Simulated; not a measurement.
# Pulling apart: CO along the axis, between Pt atomic chains, part 2 of 4

When does the contact break, and what does it conduct before?

DFT PBE, plane waves, PAW; relaxation of a junction, electrodes held but for their tips (the session's first sound run).

So far. Step 2 (Relaxation of the scattering region, displacement 0 Å): The largest force component on a free atom ends at 0.002 eV/Å, under the limit of 0.07. The apex atoms end 5.17 Å apart, and their nearest bridge atoms lie at 1.80 Å (Pt–C) and 2.18 Å (Pt–O).

### 3. Transmission between the leads, displacement 0 Å

This step: DFT PBE, plane waves, PAW; transmission of a junction between electrodes.

The cell is now read as a scatterer between two semi-infinite leads, named by two sites one period apart. The scattering states in its self-consistent potential are matched to the leads' states at each energy. One point across is taken, as for a wire in vacuum.

The input, input.yaml:

```yaml
crystal:
  lattice:
    - [7.0, 0.0, 0.0]
    - [0.0, 7.0, 0.0]
    - [0.0, 0.0, 31.3658]
  atoms:
    - { symbol: Pt, position: [0.5, 0.5, 0.0] }
    - { symbol: Pt, position: [0.5, 0.5, 0.075878823] }
    - { symbol: Pt, position: [0.5, 0.5, 0.151757647] }
    - { symbol: Pt, position: [0.5, 0.5, 0.22763647] }
    - { symbol: Pt, position: [0.5, 0.5, 0.3035424976] }
    - { symbol: Pt, position: [0.5, 0.5, 0.3829620608] }
    - { symbol: C, position: [0.5, 0.5, 0.4404332662] }
    - { symbol: O, position: [0.5, 0.5, 0.4780474362] }
    - { symbol: Pt, position: [0.5, 0.5, 0.547637642] }
    - { symbol: Pt, position: [0.5, 0.5, 0.6220354732] }
    - { symbol: Pt, position: [0.5, 0.5, 0.696484706] }
    - { symbol: Pt, position: [0.5, 0.5, 0.77236353] }
    - { symbol: Pt, position: [0.5, 0.5, 0.848242353] }
    - { symbol: Pt, position: [0.5, 0.5, 0.924121177] }
kpoints:
  mp_grid: { grid: [1, 1, 3] }
scf:
  occupations: { method: fermi_dirac, width: 0.05 }
hamiltonian:
  xc: pbe
output:
  transmission:
    leads: [[13, 0]]
    e_range: [-0.5, 0.5]
    de: 0.05
    kmesh: [1, 1]
    reduced_basis: true
  write_potential: true
  write_density: true
  volumetric_format: npy
basis:
  ecutwfc: "340 eV"
```

Launch:

```sh
dft run input.yaml --threads 8 --pin off --max-ram 16384MiB --backend cpu --events-out ev --progress --plain --runs-dir out
```

Numbers of over 12 decimals in the logs are rounded to 6 here.

The program printed:

```text
[...]
Crystal: 14 atoms, lattice volume = 1536.924 Å³
Basis set: ecut = 340 eV, 21931 PW (Γ)
Bands: 136, of which v1, the nominal top of the filled ones, is band 113 counted from 1 (112 counted from 0)
Symmetry: 8 space group operations
[...]
k-points: 2 of 3 (time reversal used)
[...]
SCF iter   1: F=—  HF=-151061.782377 eV  |F-HF|=—  |Δ(HF+E_count)|=         —  Δρ=1.04e-2  dr2=6.96e0  ethr=1.77e-3  ⟨swp⟩=6.0  Hψ=1008  notcnv=0  defer=4
[...]
SCF iter  13: F=-151061.663389 eV  HF=-151061.663389 eV  |F-HF|=5.61e-8  |Δ(HF+E_count)|=   2.00e-8  Δρ=1.03e-6  dr2=4.95e-8  ethr=4.42e-11  ⟨swp⟩=12.5  Hψ=776  notcnv=0
SCF 1 converged in 13 iterations: F = -151061.663389 eV  dr2 = 4.95e-8
[...]
transmission: 36 of 216 steps passed
transmission: 72 of 216 steps passed
[...]
transmission: 216 of 216 steps passed
WARN: The output density's exchange-correlation potential varies sharply where the density is thin. Do not read a vacuum level from v_tot or v_xc, or from such a field of the output density. On a cell that repeats whose density bears no net charge and no dipole along the vacuum's axis use v_es (v_loc + v_h of the components); under efield.dipole_correction with no amplitude use v_es + v_field, which holds any externa [...]
SCF converged after 13 iterations
Free energy (F): -151061.663389 eV
[...]
Internal energy: -151061.447803 eV  (E = F + TS)
E sigma→0 (E₀):  -151061.555596 eV
Entropy (-TS):   -0.215586 eV (-15.399 meV/atom)
Fermi energy:    -2.576856 eV
[...]
--- Band table (eV) ---
  k-point 0: bands = [... 109 lower, -2.9476, -2.7578, -2.7578, -2.6457, -2.5518, -2.3899, -2.2788, -2.1671, ... 19 higher]
  k-point 1: bands = [... 109 lower, -2.9478, -2.6498, -2.6414, -2.6414, -2.5773, -2.4190, -2.2803, -2.2514, ... 19 higher]
--- Transmission ---
  basis      : 349 plane waves across, 36 finite elements along
  points     : 1, standing for a mesh of 1 x 1
  energies   : 21 from -0.500000 to 0.500000 eV about the Fermi level, 0.050000 eV apart; the leads are filled to 0.000000 eV, and channels, transmission and decay are at 0.000000 eV
  crystal 0  : Pt1, at the sites [13, 0], period 2.3800 Å, over 21.42 Å; its Hamiltonian steps by up to 60.1 meV: too much for a lead, lay more layers or, if its atoms are ordered, name the step of that order
    offset         : up to 0.0000 Å between an atom of the period and one for which it stands
    channels       : 4.000000e0 a spin
    conductance    : none, the energies end too early or step too widely for 300 K: set another output.transmission.e_range or a lower de, or, where they end at an eighth of basis.ecutwfc, a higher one
  junction   : crystal 0 to crystal 0, 0.49 to 29.48 Å
    transmission   : 5.563410e-1 a spin
    error estimate : 1.097886e-4 a spin from the reduction of the transverse basis, at the most 2.310731e-4 at -0.400000 eV
[...]
```

Elapsed: 10 s, on 8 threads of Arm Neoverse V2, shared host; peak memory 1.6 GiB.

In the SCF lines HF is the Harris–Foulkes energy and dr2 the Hartree energy of the density residual, in eV; the loop may stop once dr2 is under the threshold and the program's other checks hold. Hψ counts applications of the Hamiltonian.

Numbers from this step:

```yaml
energy_at_zero_smearing: -151061.5556 eV
transmission_at_the_energy_nearest_the_fermi_level_one_spin: 0.5563
channels_at_the_energy_nearest_the_fermi_level_one_spin: 4
step_of_the_lead_s_hamiltonian: 60.1 meV
```

The transmission, one spin by energy, zero at the Fermi level:

```csv
energy (eV),"transmission, one spin"
-0.500,0.422
-0.450,0.427
-0.400,0.433
-0.350,0.442
-0.300,0.453
-0.250,0.466
-0.200,0.481
-0.150,0.498
-0.100,0.516
-0.050,0.536
0.000,0.556
0.050,0.575
0.100,0.587
0.150,0.590
0.200,0.581
0.250,0.555
0.300,0.513
0.350,0.463
0.400,0.409
0.450,0.358
0.500,0.307
```

Table of open channels of the lead, one spin by energy, zero at the Fermi level:

```csv
energy (eV),"open channels of the lead, one spin"
-0.500,6
-0.450,6
-0.400,6
-0.350,4
-0.300,4
-0.250,4
-0.200,4
-0.150,4
-0.100,4
-0.050,4
0.000,4
0.050,4
0.100,4
0.150,4
0.200,4
0.250,4
0.300,4
0.350,4
0.400,3
0.450,3
0.500,3
```

The transmission at the computed energy nearest the Fermi level is 0.556, with 4 channels a spin open in the lead. The lead's Hamiltonian steps by 60.1 meV, which the program calls too much for a lead.

### 4. Relaxation of the scattering region, displacement 0.3 Å

This step: DFT PBE, plane waves, PAW; relaxation of a junction, electrodes held but for their tips.

The electrodes are moved to a displacement of 0.3 Å, starting from the last relaxed geometry, with the added length put in thirds behind each tip atom and into one gap between the tips; the free atoms then relax.

The cell differs from the one that the last finished run ended in (c 31.366 → 31.666 Å).

The input, input.yaml:

```yaml
crystal:
  lattice:
    - [7.0, 0.0, 0.0]
    - [0.0, 7.0, 0.0]
    - [0.0, 0.0, 31.6658]
  atoms:
    - { symbol: Pt, position: [0.5, 0.5, 0.0], spin: 0.6 }
    - { symbol: Pt, position: [0.5, 0.5, 0.075159951], spin: 0.6 }
    - { symbol: Pt, position: [0.5, 0.5, 0.150319904], spin: 0.6 }
    - { symbol: Pt, position: [0.5, 0.5, 0.225479855], spin: 0.6 }
    - { symbol: Pt, position: [0.5, 0.5, 0.300666753], spin: 0.6 }
    - { symbol: Pt, position: [0.5, 0.5, 0.382491881], spin: 0.6 }
    - { symbol: C, position: [0.5, 0.5, 0.439418608], spin: 0.4 }
    - { symbol: O, position: [0.5, 0.5, 0.479834404], spin: 0.4 }
    - { symbol: Pt, position: [0.5, 0.5, 0.548765316], spin: 0.6 }
    - { symbol: Pt, position: [0.5, 0.5, 0.625616288], spin: 0.6 }
    - { symbol: Pt, position: [0.5, 0.5, 0.699360193], spin: 0.6 }
    - { symbol: Pt, position: [0.5, 0.5, 0.774520145], spin: 0.6 }
    - { symbol: Pt, position: [0.5, 0.5, 0.849680096], spin: 0.6 }
    - { symbol: Pt, position: [0.5, 0.5, 0.924840049], spin: 0.6 }
magnetization:
  spin_polarized: true
kpoints:
  mp_grid: { grid: [1, 1, 1] }
scf:
  occupations: { method: fermi_dirac, width: 0.1 }
hamiltonian:
  xc: pbe
relax:
  constraints: [{ sites: [0, 1, 2, 3, 10, 11, 12, 13] }]
  f_tol: 0.07
  max_steps: 30
basis:
  ecutwfc: "340 eV"
```

The program printed:

```text
[...]
Crystal: 14 atoms, lattice volume = 1551.624 Å³
Basis set: ecut = 340 eV, 22099 PW (Γ), exchange–correlation on 90×90×384 points (8 copies of the dense FFT grid, shifted against one another)
Bands: 141, of which v1, the nominal top of the filled ones, is band 113 counted from 1 (112 counted from 0)
Symmetry: 8 space group operations
[...]
- { symbol: Pt, position: [0.5, 0.5, 0.380835] }
    - { symbol: C, position: [0.5, 0.5, 0.438165] }
    - { symbol: O, position: [0.5, 0.5, 0.475266] }
    - { symbol: Pt, position: [0.5, 0.5, 0.551307] }
    - { symbol: Pt, position: [0.5, 0.5, 0.625279] }
    - { symbol: Pt, position: [0.5, 0.5, 0.699360193] }
    - { symbol: Pt, position: [0.5, 0.5, 0.774520145] }
    - { symbol: Pt, position: [0.5, 0.5, 0.849680096] }
    - { symbol: Pt, position: [0.5, 0.5, 0.924840] }
[key lines of the parts left out:]
SCF converged after 5 iterations
Magnetization: -0.0001 μB (113.0000 up, 113.0000 down)
Free energy (F): -151061.941525 eV
Fermi energy:    -2.596256 eV
```

It took 18 s on 8 threads; peak memory 1.4 GiB; 2.2 min of CPU time.

Relaxation path:

```csv
step,energy less that of the first step (eV),largest force component (eV/Å)
1,0.0000,5.5872
2,-0.2984,2.7149
3,-0.3761,0.6602
4,-0.3935,0.3849
5,-0.3998,0.0306
6,-0.3998,0.0305
```

The run keeps the 8 symmetry operations that it works with, so distortions that break them were not tested.

The atoms that moved most (Å):

```csv
atom,dx,dy,dz,length
O8,0.000,0.000,-0.145,0.145
Pt9,0.000,0.000,0.080,0.080
Pt6,0.000,0.000,-0.052,0.052
C7,0.000,0.000,-0.040,0.040
Pt5,0.000,0.000,0.017,0.017
Pt10,0.000,0.000,-0.011,0.011
```

By hand: the energy changes by +0.0987 eV over 0.30 Å, a mean force of 0.329 eV/Å × 1.602 = 0.53 nN, on the relaxations' thin mesh.

The largest force component on a free atom ends at 0.030 eV/Å, under the limit of 0.07. The apex atoms end 5.40 Å apart, and their nearest bridge atoms lie at 1.82 Å (Pt–C) and 2.41 Å (Pt–O).

### 5. The open system, displacement 0.3 Å

This step: DFT PBE, plane waves, PAW; transmission of a junction between electrodes.

The transmission is computed for this geometry in the same way.

The input, input.yaml:

```yaml
crystal:
  lattice:
    - [7.0, 0.0, 0.0]
    - [0.0, 7.0, 0.0]
    - [0.0, 0.0, 31.6658]
  atoms:
    - { symbol: Pt, position: [0.5, 0.5, 0.0] }
    - { symbol: Pt, position: [0.5, 0.5, 0.075159951] }
    - { symbol: Pt, position: [0.5, 0.5, 0.150319904] }
    - { symbol: Pt, position: [0.5, 0.5, 0.225479855] }
    - { symbol: Pt, position: [0.5, 0.5, 0.301209317] }
    - { symbol: Pt, position: [0.5, 0.5, 0.3808346297] }
    - { symbol: C, position: [0.5, 0.5, 0.4381652302] }
    - { symbol: O, position: [0.5, 0.5, 0.4752663886] }
    - { symbol: Pt, position: [0.5, 0.5, 0.5513065392] }
    - { symbol: Pt, position: [0.5, 0.5, 0.6252785453] }
    - { symbol: Pt, position: [0.5, 0.5, 0.699360193] }
    - { symbol: Pt, position: [0.5, 0.5, 0.774520145] }
    - { symbol: Pt, position: [0.5, 0.5, 0.849680096] }
    - { symbol: Pt, position: [0.5, 0.5, 0.924840049] }
kpoints:
  mp_grid: { grid: [1, 1, 3] }
scf:
  occupations: { method: fermi_dirac, width: 0.05 }
hamiltonian:
  xc: pbe
output:
  transmission:
    leads: [[13, 0]]
    e_range: [-0.5, 0.5]
    de: 0.05
    kmesh: [1, 1]
    reduced_basis: true
  write_potential: true
  write_density: true
  volumetric_format: npy
basis:
  ecutwfc: "340 eV"
```

The program printed:

```text
[...]
Crystal: 14 atoms, lattice volume = 1551.624 Å³
Basis set: ecut = 340 eV, 22099 PW (Γ)
Bands: 136, of which v1, the nominal top of the filled ones, is band 113 counted from 1 (112 counted from 0)
Symmetry: 8 space group operations
[...]
k-points: 2 of 3 (time reversal used)
[...]
SCF iter   1: F=—  HF=-151061.821866 eV  |F-HF|=—  |Δ(HF+E_count)|=         —  Δρ=1.18e-2  dr2=1.47e1  ethr=1.77e-3  ⟨swp⟩=6.0  Hψ=1012  notcnv=0  defer=4
[...]
SCF iter  13: F=-151061.612723 eV  HF=-151061.612723 eV  |F-HF|=1.10e-7  |Δ(HF+E_count)|=   5.95e-8  Δρ=1.53e-6  dr2=9.36e-8  ethr=4.42e-11  ⟨swp⟩=11.5  Hψ=875  notcnv=0
SCF 1 converged in 13 iterations: F = -151061.612723 eV  dr2 = 9.36e-8
[...]
transmission: 36 of 216 steps passed
transmission: 72 of 216 steps passed
[...]
transmission: 216 of 216 steps passed
[...]
SCF converged after 13 iterations
Free energy (F): -151061.612723 eV
[...]
Internal energy: -151061.397612 eV  (E = F + TS)
E sigma→0 (E₀):  -151061.505168 eV
Entropy (-TS):   -0.215111 eV (-15.365 meV/atom)
Fermi energy:    -2.620201 eV
[...]
--- Band table (eV) ---
  k-point 0: bands = [... 109 lower, -2.9572, -2.7654, -2.7654, -2.7003, -2.5887, -2.4448, -2.3184, -2.2297, ... 19 higher]
  k-point 1: bands = [... 109 lower, -2.9572, -2.7065, -2.6879, -2.6879, -2.6133, -2.4652, -2.3202, -2.2854, ... 19 higher]
--- Transmission ---
  basis      : 349 plane waves across, 36 finite elements along
  points     : 1, standing for a mesh of 1 x 1
[...]
channels       : 4.000000e0 a spin
[...]
junction   : crystal 0 to crystal 0, -0.49 to 28.79 Å
    transmission   : 2.930628e-1 a spin
[...]
```

Run time: 11 s. Hardware: 8 threads; peak memory 1.6 GiB; 69 s of CPU time.

This step gave:

```
energy at zero smearing                                      : -151061.5052 eV
transmission at the energy nearest the Fermi level, one spin : 0.2931
step of the lead's Hamiltonian                               : 50.9 meV
```

The transmission, one spin by energy, zero at the Fermi level:

```csv
energy (eV),"transmission, one spin"
-0.500,0.241
-0.450,0.242
-0.400,0.244
-0.350,0.248
-0.300,0.253
-0.250,0.258
-0.200,0.264
-0.150,0.271
-0.100,0.277
-0.050,0.285
0.000,0.293
0.050,0.302
0.100,0.311
0.150,0.317
0.200,0.315
0.250,0.298
0.300,0.272
0.350,0.243
0.400,0.214
0.450,0.183
0.500,0.154
```

The transmission at the computed energy nearest the Fermi level is 0.293, with 4 channels a spin open in the lead. The lead's Hamiltonian steps by 50.9 meV, which the program calls too much for a lead.

For the transmission at the energy nearest the Fermi level, one spin, step 3 gave 0.556; this run, with displacement 0.3 Å, gives 0.293 (-47 %).

### 6. Relaxing the junction, displacement 0.6 Å

This step: DFT PBE, plane waves, PAW; relaxation of a junction, electrodes held but for their tips.

The electrodes are moved to a displacement of 0.6 Å, starting from the last relaxed geometry, with the added length put in thirds behind each tip atom and into one gap between the tips; the free atoms then relax.

The cell differs from the one that the last finished run ended in (c 31.666 → 31.966 Å).

The input, input.yaml:

```yaml
crystal:
  lattice:
    - [7.0, 0.0, 0.0]
    - [0.0, 7.0, 0.0]
    - [0.0, 0.0, 31.9658]
  atoms:
    - { symbol: Pt, position: [0.5, 0.5, 0.0], spin: 0.6 }
    - { symbol: Pt, position: [0.5, 0.5, 0.074454573], spin: 0.6 }
    - { symbol: Pt, position: [0.5, 0.5, 0.148909147], spin: 0.6 }
    - { symbol: Pt, position: [0.5, 0.5, 0.22336372], spin: 0.6 }
    - { symbol: Pt, position: [0.5, 0.5, 0.298382458], spin: 0.6 }
    - { symbol: Pt, position: [0.5, 0.5, 0.380388829], spin: 0.6 }
    - { symbol: C, position: [0.5, 0.5, 0.43718138], spin: 0.4 }
    - { symbol: O, position: [0.5, 0.5, 0.477062686], spin: 0.4 }
    - { symbol: Pt, position: [0.5, 0.5, 0.552389198], spin: 0.6 }
    - { symbol: Pt, position: [0.5, 0.5, 0.628795317], spin: 0.6 }
    - { symbol: Pt, position: [0.5, 0.5, 0.702181707], spin: 0.6 }
    - { symbol: Pt, position: [0.5, 0.5, 0.77663628], spin: 0.6 }
    - { symbol: Pt, position: [0.5, 0.5, 0.851090853], spin: 0.6 }
    - { symbol: Pt, position: [0.5, 0.5, 0.925545427], spin: 0.6 }
magnetization:
  spin_polarized: true
kpoints:
  mp_grid: { grid: [1, 1, 1] }
scf:
  occupations: { method: fermi_dirac, width: 0.1 }
hamiltonian:
  xc: pbe
relax:
  constraints: [{ sites: [0, 1, 2, 3, 10, 11, 12, 13] }]
  f_tol: 0.07
  max_steps: 30
basis:
  ecutwfc: "340 eV"
```

The program printed:

```text
[...]
Crystal: 14 atoms, lattice volume = 1566.324 Å³
Basis set: ecut = 340 eV, 22381 PW (Γ), exchange–correlation on 90×90×400 points (8 copies of the dense FFT grid, shifted against one another)
Bands: 141, of which v1, the nominal top of the filled ones, is band 113 counted from 1 (112 counted from 0)
Symmetry: 8 space group operations
[...]
- { symbol: Pt, position: [0.5, 0.5, 0.376499] }
    - { symbol: C, position: [0.5, 0.5, 0.433575] }
    - { symbol: O, position: [0.5, 0.5, 0.470066] }
    - { symbol: Pt, position: [0.5, 0.5, 0.556090] }
    - { symbol: Pt, position: [0.5, 0.5, 0.629159] }
    - { symbol: Pt, position: [0.5, 0.5, 0.702181707] }
    - { symbol: Pt, position: [0.5, 0.5, 0.776636] }
    - { symbol: Pt, position: [0.5, 0.5, 0.851091] }
    - { symbol: Pt, position: [0.5, 0.5, 0.925545] }
[key lines of the parts left out:]
SCF converged after 7 iterations
Magnetization: -0.0000 μB (113.0000 up, 113.0000 down)
Free energy (F): -151061.870029 eV
Fermi energy:    -2.626292 eV
```

Wall time 20 s (8 threads); peak memory 1.4 GiB.

Relaxation path:

```csv
step,energy less that of the first step (eV),largest force component (eV/Å)
1,0.0000,5.9101
2,-0.3370,2.7662
3,-0.4367,1.2012
4,-0.4564,0.2565
5,-0.4577,0.0762
6,-0.4579,0.0055
```

The run keeps the 8 symmetry operations that it works with, so distortions that break them were not tested.

The atoms that moved most (Å):

```csv
atom,dx,dy,dz,length
O8,0.000,0.000,-0.224,0.224
Pt6,0.000,0.000,-0.124,0.124
Pt9,0.000,0.000,0.118,0.118
C7,0.000,0.000,-0.115,0.115
Pt5,0.000,0.000,-0.013,0.013
Pt10,0.000,0.000,0.012,0.012
```

The largest force component on a free atom ends at 0.006 eV/Å, under the limit of 0.07. The apex atoms end 5.74 Å apart, and their nearest bridge atoms lie at 1.82 Å (Pt–C) and 2.75 Å (Pt–O).

### 7. Transmission, displacement 0.6 Å

This step: DFT PBE, plane waves, PAW; transmission of a junction between electrodes.

The transmission is computed for this geometry in the same way.

The input, input.yaml:

```yaml
crystal:
  lattice:
    - [7.0, 0.0, 0.0]
    - [0.0, 7.0, 0.0]
    - [0.0, 0.0, 31.9658]
  atoms:
    - { symbol: Pt, position: [0.5, 0.5, 0.0] }
    - { symbol: Pt, position: [0.5, 0.5, 0.074454573] }
    - { symbol: Pt, position: [0.5, 0.5, 0.148909147] }
    - { symbol: Pt, position: [0.5, 0.5, 0.22336372] }
    - { symbol: Pt, position: [0.5, 0.5, 0.2979785126] }
    - { symbol: Pt, position: [0.5, 0.5, 0.3764987806] }
    - { symbol: C, position: [0.5, 0.5, 0.4335754186] }
    - { symbol: O, position: [0.5, 0.5, 0.4700660374] }
    - { symbol: Pt, position: [0.5, 0.5, 0.5560901116] }
    - { symbol: Pt, position: [0.5, 0.5, 0.6291594623] }
    - { symbol: Pt, position: [0.5, 0.5, 0.702181707] }
    - { symbol: Pt, position: [0.5, 0.5, 0.77663628] }
    - { symbol: Pt, position: [0.5, 0.5, 0.851090853] }
    - { symbol: Pt, position: [0.5, 0.5, 0.925545427] }
kpoints:
  mp_grid: { grid: [1, 1, 3] }
scf:
  occupations: { method: fermi_dirac, width: 0.05 }
hamiltonian:
  xc: pbe
output:
  transmission:
    leads: [[13, 0]]
    e_range: [-0.5, 0.5]
    de: 0.05
    kmesh: [1, 1]
    reduced_basis: true
  write_potential: true
  write_density: true
  volumetric_format: npy
basis:
  ecutwfc: "340 eV"
```

The program printed:

```text
[...]
Crystal: 14 atoms, lattice volume = 1566.324 Å³
Basis set: ecut = 340 eV, 22381 PW (Γ)
Bands: 136, of which v1, the nominal top of the filled ones, is band 113 counted from 1 (112 counted from 0)
Symmetry: 8 space group operations
[...]
k-points: 2 of 3 (time reversal used)
[...]
k-point 1: bands = [... 109 lower, -2.9839, -2.7539, -2.7219, -2.7219, -2.6435, -2.4963, -2.3482, -2.3017, ... 19 higher]
--- Transmission ---
  basis      : 349 plane waves across, 36 finite elements along
  points     : 1, standing for a mesh of 1 x 1
[...]
channels       : 4.000000e0 a spin
[...]
junction   : crystal 0 to crystal 0, 0.49 to 30.08 Å
    transmission   : 1.199434e-1 a spin
[...]
[key lines of the parts left out:]
SCF converged after 14 iterations
Free energy (F): -151061.547877 eV
Fermi energy:    -2.652938 eV
```

Wall time 10 s (8 threads); peak memory 1.6 GiB; 65 s of CPU time.

The transmission at the computed energy nearest the Fermi level is 0.120, with 4 channels a spin open in the lead. The lead's Hamiltonian steps by 60.9 meV, which the program calls too much for a lead.

Between step 3 and this run (displacement 0.6 Å) the value for the transmission at the energy nearest the Fermi level, one spin moves from 0.556 to 0.120 (-78 %).

(Continued in part 3 of 4.)

[Logs are printed without paths, hosts, clocks, repeated set-up lines and the standing remarks that a program may print on its own settings, such as how far it seeks lower states.]

[Hosts, paths, dates, database ids (printed as entryN), source tags and the programs' standing remarks are cut or masked in the printed files.]
